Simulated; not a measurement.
Entries from a set of simulations; values are calculated unless marked as measured.

**SiPb (model cell, started as NiAs type): phonons and vibrational spectra**

The structure is hexagonal, space group P6_3/mmc (No. 194). The conventional cell has a = 3.885 Å, b = 3.885 Å, c = 7.425 Å, α = 90.00°, β = 90.00°, γ = 120.00°. Nearest to Pb lie 6 Si at 2.91 Å. Si has 6 Pb at 2.91 Å nearest. Farther neighbours are not listed.

- method: DFT PBEsol, scalar-relativistic, plane waves, PAW
- program: unnamed code
- settings of one run: cutoff 420 eV, 12×12×6 k-mesh, 2×2×1 q-mesh, Methfessel-Paxton occupations, smearing width 0.15 eV
- cost: 5 runs, 4 min in all on 4 threads of Arm Neoverse V1, shared host (the runs of this entry)
- notes: The structure was built from a prototype and need not be the compound’s stable phase. The q mesh is too sparse to interpolate, so only the solved wavevectors are given. With no gap, or one that is small against the smearing, the frequencies hang on the k mesh and the smearing, most of all near Kohn anomalies. Spin-orbit coupling is left out, which can matter for the heavy elements here. The starting cell was built on a prototype and not taken from a measurement, so the phase need not exist. These are harmonic frequencies at zero temperature: anharmonic shifts, linewidths and thermal expansion are left out.
- space group after relaxation (within 0.01 Å): P6_3/mmc
- volume per atom: 24.3 Å³
- electronic character: no gap on this mesh
- highest optical mode at the zone centre (no LO-TO term): 196 cm⁻¹
- lowest optical zone-centre mode: 54.3 cm⁻¹
- lowest mode on the q mesh (acoustic modes at Γ apart): 17.9 cm⁻¹
- imaginary modes on the 2×2×1 q mesh: none

The structure is a minimum as far as tested: no mode is imaginary at the 2 irreducible wavevectors of the 2×2×1 mesh, and the softest away from the acoustic zeros lies at 18 cm⁻¹. The optical modes at Γ span 54 to 196 cm⁻¹.

[Hosts, paths, dates, database ids (printed as entryN), source tags and the programs' standing remarks are cut or masked in the printed files.]
